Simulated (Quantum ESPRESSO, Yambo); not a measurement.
# Quasiparticle gap of SnS2 (1T monolayer) in Yambo, part 3 of 3

How does a plane-wave GW calculation on SnS2 (1T monolayer) run from the first input to the gap?

Quantum ESPRESSO 7.5 and Yambo 5.3.0; PBE and many-body steps on it, plane waves. Known limits of the many-body steps: not at the basis limit; exchange with frozen shells missing.

So far. Step 3 (Bands along the symmetry lines): The gap is 1.560 eV, −0.063 eV from the run before at this level. Step 4 (Empty states on the mesh, 6×6×1 mesh, 218 bands): On this mesh the gap is 1.560 eV.

### 6. Screening and self-energy, 6×6×1 mesh, 218 bands, screening to 129.3 eV

Now the one-shot GW correction: screening in the RPA, then the self-energy of the levels asked for.

This step: G0W0 on PBE with spin-orbit coupling, plane waves, norm-conserving pseudopotentials.

Input file gw3.in:

```
HF_and_locXC
gw0
dyson
ppa
em1d
rim_cut
rim_w
RandQpts= 3000000
RandGvec= 100 RL
CUTGeo= "slab z"
RandGvecW= 9 RL
EXXRLvcs= 64 Ry
VXCRLvcs= 256 Ry
Chimod= "HARTREE"
% BndsRnXp
 1 | 218 |
%
NGsBlkXp= 9.5 Ry
% LongDrXp
 1 | 1 | 0 |
%
% GbndRnge
 1 | 218 |
%
DysSolver= "n"
ExtendOut
PPAPntXp= 27.21138 eV
% QPkrange
 2 | 2 | 23 | 30 |
 4 | 4 | 23 | 30 |
 1 | 1 | 23 | 30 |
%
```

Run with:

```console
OMP_NUM_THREADS=1 mpirun -n 4 yambo -F gw3.in -J gw3 -C gw3 > gw3.log
```

The log of the run:

```text
 Yambo, version 5.3.0

 [02] CORE Variables Setup
 =========================

  [... cell, symmetries and grids as in the set-up ...]

  [02.05] Energies & Occupations
  ==============================

  [X] === General ===
  [X] Electronic Temperature                        :  0.000000  0.000000 [eV K]
  [X] Bosonic    Temperature                        :  0.000000  0.000000 [eV K]
  [X] Finite Temperature mode                       : no
  [X] El. density                                   :  0.14580E+24 [cm-3]
  [X] Fermi Level                                   : -1.761697 [eV]

  [X] === Gaps and Widths ===
  [X] Conduction Band Min                           :  1.559710 [eV]
  [X] Valence Band Max                              :  0.000000 [eV]
  [X] Filled Bands                                  :  26
  [X] Empty Bands                                   :   27  218
  [X] Direct Gap                                    :  1.794933 [eV]
  [X] Direct Gap localized at k                     :   4
  [X] Indirect Gap                                  :  1.559710 [eV]
  [X] Indirect Gap between kpts                     :   2   4
  [X] Last valence band width                       :  0.557749 [eV]
  [X] 1st conduction band width                     :  1.272470 [eV]

 [03] Transferred momenta grid and indexing
 ==========================================

 IBZ Q-points                                      :   7
 BZ  Q-points                                      :   36

 K/Q-points units:
 rlu = crystal or reduced units; cc = cartesian coordinates; iku = interal k-units

 Q [1]          [rlu]:  0.000000  0.000000  0.000000
 Q [2]          [rlu]: -0.21031E-16  0.16667       0.0000
 Q [3]          [rlu]: -0.42063E-16  0.33333       0.0000
 Q [4]          [rlu]:  0.63094E-16 -0.50000       0.0000
 Q [5]          [rlu]:  0.166667  0.166667  0.000000
 Q [6]          [rlu]:  0.166667  0.333333  0.000000
 Q [7]          [rlu]:  0.333333  0.333333  0.000000

 [04] Coloumb potential Random Integration (RIM)
 ===============================================

 Performing RIM of v_slab

  [04.01] RIM initialization
  ==========================

  * Diagonal components only detected *

  8 x (sBL volume)        :  0.045807 [a.u.]
  sBZ random points       :  3000000
  Points outside the sBZ  :  24000829
  RL volume               :  0.206130 [a.u.]
  Integrated volume       :  0.206123 [a.u.]

  [04.02] RIM integrals
  =====================

  Gamma point sphere radius             :  0.040552 [a.u.]
  Points outside the sphere             :  2398884
  [Int_sBZ(q=0) 1/q^2]*(Vol_sBZ)^(-1/3) =:  7.515208
                                 should be <:  7.795600

  Summary of Coulomb integrals for non-metallic bands |Q|[au] RIM/Bare

  Q [1] 0.100000E-4 0.964032 * Q [2] 0.172707 1.010411
  Q [5] 0.299137 1.028083 * Q [3] 0.345413 1.025717
  Q [6] 0.456939 1.018228 * Q [4] 0.518120 1.014889
  Q [7] 0.598273 1.011400
  Non-periodic chartesian directions : none
  Optical renormalization            :  28.34589 [au]
  Polarizability dimension           : length

 [05] Coloumb potential CutOffslab
 =================================

 Cut directionsZ
 Slab Cutoff:Z
 Symmetry test passed : yes

 [06] Dipoles
 ============

  [06.01] Setup: observables and procedures
  =========================================

  [WARNING] [x,Vnl] slows the Dipoles computation. To neglect it rename the ns.kb_pp file

 [07] Dynamic Dielectric Matrix (PPA)
 ====================================

 [WR./gw3//ndb.pp]---------------------------------------------------------------
  Brillouin Zone Q/K grids (IBZ/BZ)                :    7   36    7   36
  RL vectors                                       :  12797 [WF]
  Coulomb cutoff potential                         : slab z
  Electronic Temperature                           :  0.000000 [K]
  Bosonic    Temperature                           :  0.000000 [K]
  PPA    diel. fun.  energies                      : Perdew, Burke & Ernzerhof(X)+Perdew, Burke & Ernzerhof(C)
  wavefunctions                                    : Perdew, Burke & Ernzerhof(X)+Perdew, Burke & Ernzerhof(C)
  Global Gauge                                     : length
  X matrix size                                    :   677
  X band range                                     :    1  218
  X e/h energy range                               : -1.000000 -1.000000 [eV]
  X Time ordering                                  : R
  X Hxc Kernel                                     : HARTREE
  X Drude frequency                                :  0.000000  0.000000
  X poles                                          :  100.0000 [o/o]
  RL vectors in the sum                            :  12797
  [r,Vnl] included                                 : yes
  Field direction                                  :  0.707107E-5  0.707107E-5   0.00000
  BZ energy Double Grid                            : no
  BZ energy DbGd points                            : 0
  BZ Q point size factor                           : -1.000000
  X Optical Averaged directions                    : none

 [08] Local Exchange-Correlation + Non-Local Fock
 ================================================

 [VXC] Plane waves :   83179
 [EXS] Plane waves :  10399

 QP @ state[ 1 ] K range:  1  2
 QP @ state[ 1 ] b range:  23  30
 QP @ state[ 2 ] K range:   4   4
 QP @ state[ 2 ] b range:  23  30

 [xc] Functional : Perdew, Burke & Ernzerhof(X)+Perdew, Burke & Ernzerhof(C)
 [xc] LIBXC used to calculate xc functional
  PP Number of Atomic Species                      :  2
  NLCC RL compoments                               :   83179
  PP Number of Atomic Species                      :  2
  NLCC RL compoments                               :   83179

 [xc] E_xc :  -12.74195 [Ha]
      E_xc :  -25.48389 [Ry]

  Local XC kind (lXC) : Perdew, Burke & Ernzerhof(X)+Perdew, Burke & Ernzerhof(C)
  Non-Local XC kind (nlXC) : Hartree-Fock

  Corrections @ K [1] :  [eV]
 <23|nlXC|23> = -15.76302 -0.10576E-16 <23|lXC|23> = -13.43180  0.203046E-7
 <24|nlXC|24> = -15.76302  0.71971E-17 <24|lXC|24> = -13.43180 -0.204343E-7
 <25|nlXC|25> = -15.67764 -0.39287E-18 <25|lXC|25> = -13.40285 -0.219961E-6
 <26|nlXC|26> = -15.67764 -0.13301E-17 <26|lXC|26> = -13.40285  0.219958E-6
 <27|nlXC|27> = -8.998207  0.11852E-17 <27|lXC|27> = -12.30477 -0.651584E-6
 <28|nlXC|28> = -8.998207 -0.13017E-17 <28|lXC|28> = -12.30477 -0.172490E-7
 <29|nlXC|29> = -6.863464  0.13026E-17 <29|lXC|29> = -10.60061 -0.315029E-6
 <30|nlXC|30> = -6.863464  0.15789E-17 <30|lXC|30> = -10.60060 -0.125534E-6

  Corrections @ K [2] :  [eV]
 <23|nlXC|23> = -15.62300  0.45119E-17 <23|lXC|23> = -12.34085 -0.117676E-7
 <24|nlXC|24> = -15.62300 -0.34546E-17 <24|lXC|24> = -12.34085 -0.505573E-6
[...]
Corrections @ K [4] :  [eV]
[...]
<26|nlXC|26> = -15.70275  0.63289E-17 <26|lXC|26> = -13.20038  0.671838E-7
 <27|nlXC|27> = -8.747681  0.82089E-21 <27|lXC|27> = -11.98893  0.144208E-6
 <28|nlXC|28> = -8.747683  0.68689E-18 <28|lXC|28> = -11.98894 -0.505333E-6
 <29|nlXC|29> = -6.482432 -0.10559E-17 <29|lXC|29> = -10.48088 -0.388888E-8
 <30|nlXC|30> = -6.482431 -0.46063E-18 <30|lXC|30> = -10.48088 -0.505811E-6

 [09] Dyson equation: Newton solver
 ==================================

  [09.01] RIM-W interpolation
  ===========================

  [WARNING] RIM-W works only for 2D semiconductors with slab cutoff
  Found compatible q grid: 2D
  q_min[ 1 ]:  0.16667      0.18708E-11   0.0000     [rlu]
   0.166667  0.083333  0.000000 [iku]
  q_min[ 2 ]:  0.21031E-16  0.16667       0.0000     [rlu]
   0.10389E-10  0.16667       0.0000     [iku]
  G-vectors :   9
  G-vectors loaded:   63
  Number of interpolated frequencies:  2

  Evaluating coefficients q = 0
  Evaluating coefficients q = 0

  [09.02] RIM-W integrals
  =======================

  8 x (sBL volume)        :  0.045807 [a.u.]
  sBZ random points       :  3000000
  Points outside the sBZ  :  24000829
  RL volume               :  0.206130 [a.u.]
  Integrated volume       :  0.206123 [a.u.]

  [09.03] RIM integrals
  =====================

  Comparison between head Wc = W - v averages: < Wc > [au] RIM-W/RIM

   < -Wc [Q = 1] > 0.288086E-1 0.271610E-4 * < -Wc [Q = 2] > 0.005052 0.004874
   < -Wc [Q = 3] > 0.960658E-3 0.942967E-3 * < -Wc [Q = 4] > 0.332182E-3 0.328547E-3
   < -Wc [Q = 5] > 0.001389 0.001361 * < -Wc [Q = 6] > 0.470931E-3 0.466177E-3
   < -Wc [Q = 7] > 0.229422E-3 0.228232E-3

  Comparison between head Wc = W - v averages: < Wc > [au] RIM-W/RIM

   < -Wc [G = 1,G`=0] > 0.288086E-1 0.271610E-4 * < -Wc [G = 2,G`=0] >-0.001887 0.000000
   < -Wc [G = 3,G`=0] >-0.001887 0.000000 * < -Wc [G = 4,G`=0] > 0.747675E-5  0.00000
   < -Wc [G = 5,G`=0] > 0.746003E-5  0.00000 * < -Wc [G = 6,G`=0] > 0.136017E-3  0.00000
   < -Wc [G = 7,G`=0] > 0.136036E-3  0.00000 * < -Wc [G = 8,G`=0] >-0.290639E-4  0.00000
   < -Wc [G = 9,G`=0] >-0.290652E-4  0.00000

 [10] G0W0 (W PPA)
 =================

 [  GW  ] Bands range     :    1  218
 [GW/PPA] G damping       :  0.100000 [eV]

 QP @ state[ 1 ] K range:  1  2
 QP @ state[ 1 ] b range:  23  30
 QP @ state[ 2 ] K range:   4   4
 QP @ state[ 2 ] b range:  23  30

  Sc/G bands                                       :    1  218
  Sc/G damping                                     :  0.100000 ev
  Sc bands terminator                              : no
  Sx RL components                                 :  10399

  QP @ state[ 1 ] K range                          :  1  2
  QP @ state[ 1 ] b range                          :  23  30
  QP @ state[ 2 ] K range                          :   4   4
  QP @ state[ 2 ] b range                          :  23  30
  GF energies kind                                 : Perdew, Burke & Ernzerhof(X)+Perdew, Burke & Ernzerhof(C)
  GF WF`s kind                                     : Perdew, Burke & Ernzerhof(X)+Perdew, Burke & Ernzerhof(C)
  Xs energies kind                                 : Perdew, Burke & Ernzerhof(X)+Perdew, Burke & Ernzerhof(C)
  Xs WF`s kind                                     : Perdew, Burke & Ernzerhof(X)+Perdew, Burke & Ernzerhof(C)

 [14] Game Over & Game summary
```

This step gave:

| Property | Result |
| --- | --- |
| G0W0 gap on the points computed | 2.869 eV |
| starting gap on the mesh | 1.560 eV |
| k of the valence top | 0, 0.1667, 0 |
| k of the conduction bottom | 0, -0.5, 0 |
| least direct G0W0 gap on the computed points | 3.133 eV |
| Z at the valence top | 0.7547 |
| Z at the conduction bottom | 0.7811 |

The gap on the mesh goes from 1.56 eV to 2.87 eV, a correction of +1.31 eV. The start differs from the 1.62 eV found before because the two sample other k points.

Limits: finite bands, cutoff and mesh; exchange with frozen shells missing. v1 is the top filled band, c1 the lowest empty one. The levels before and after the correction (eV, zero at the valence-band top of each column):

|  | conduction bottom | valence top |
| --- | --- | --- |
| Kohn-Sham | 1.56 | 0.00 |
| G0W0 | 2.87 | 0.00 |

|  | level | energy (eV) |
| --- | --- | --- |
| Kohn-Sham | (0 0.167 0) v3 | -0.611 |
| Kohn-Sham | (0 0.167 0) v2-v1 | 0.000 |
| Kohn-Sham | (0 0.167 0) c1-c2 | 2.832 |
| Kohn-Sham | (0 0.167 0) c3 | 4.584 |
| Kohn-Sham | (0 -0.5 0) v3 | -0.436 |
| Kohn-Sham | (0 -0.5 0) v2-v1 | -0.235 |
| Kohn-Sham | (0 -0.5 0) c1-c2 | 1.560 |
| Kohn-Sham | (0 -0.5 0) c3 | 4.779 |
| G0W0 | (0 0.167 0) v3 | -0.921 |
| G0W0 | (0 0.167 0) v2-v1 | 0.000 |
| G0W0 | (0 0.167 0) c1-c2 | 4.219 |
| G0W0 | (0 0.167 0) c3 | 5.713 |
| G0W0 | (0 -0.5 0) v3 | -0.609 |
| G0W0 | (0 -0.5 0) v2-v1 | -0.264 |
| G0W0 | (0 -0.5 0) c1-c2 | 2.869 |
| G0W0 | (0 -0.5 0) c3 | 5.966 |

### 7. Where the time went

Times are wall times on the hardware named with each run, good to a factor of about two.

| step | time | memory (GiB) |
| --- | --- | --- |
| ground state | 52 s | 0.98 |
| bands along the symmetry lines | 40 s | 0.65 |
| empty states on the mesh | 2.3 min | 1.8 |

### 8. Summary of results

| Quantity | Value |
| --- | --- |
| PBE gap | 1.56 eV, indirect |
| G0W0 gap on the mesh | 2.87 eV |
| GW settings | 6×6×1 mesh, 218 bands, screening to 129.3 eV, Godby-Needs plasmon pole |
| known limits | not at the basis limit; exchange with frozen shells missing |

**Reading.** G0W0 moves the gap on the mesh from 1.56 eV to 2.87 eV (+1.31 eV), with Z of 0.75 and 0.78 at the edges. Only 3 of the mesh's irreducible points were corrected, so a valley elsewhere could overtake. The dearest step here is «screening and self-energy». Bands and cutoff are finite, so the gap is not at the basis limit. The miss can reach some tenths of an eV and take either sign; the mesh is an error of its own. In the G0W0 run levels were corrected at 3 k points alone, so a gap called «on the mesh» is the least over those, and an edge elsewhere would be missed. The norm-conserving file of at least one element keeps a d shell over frozen s and p shells of the same row. Exchange with those shells is missing from the self-energy, an error of 0.3 to 0.9 eV in cases checked, whose sign depends on which edge lies on those atoms.

[Paths, hosts, dates, memory and timing lines, banners, echoed tables and standing remarks are left out of the program output.]

[Logs are printed without paths, hosts, clocks, repeated set-up lines and the standing remarks that a program may print on its own settings, such as how far it seeks lower states.]

[Runs of the session that timed out or met a known fault of the program may be left out.]

[Hosts, paths, dates, database ids (printed as entryN), source tags and the programs' standing remarks are cut or masked in the printed files.]
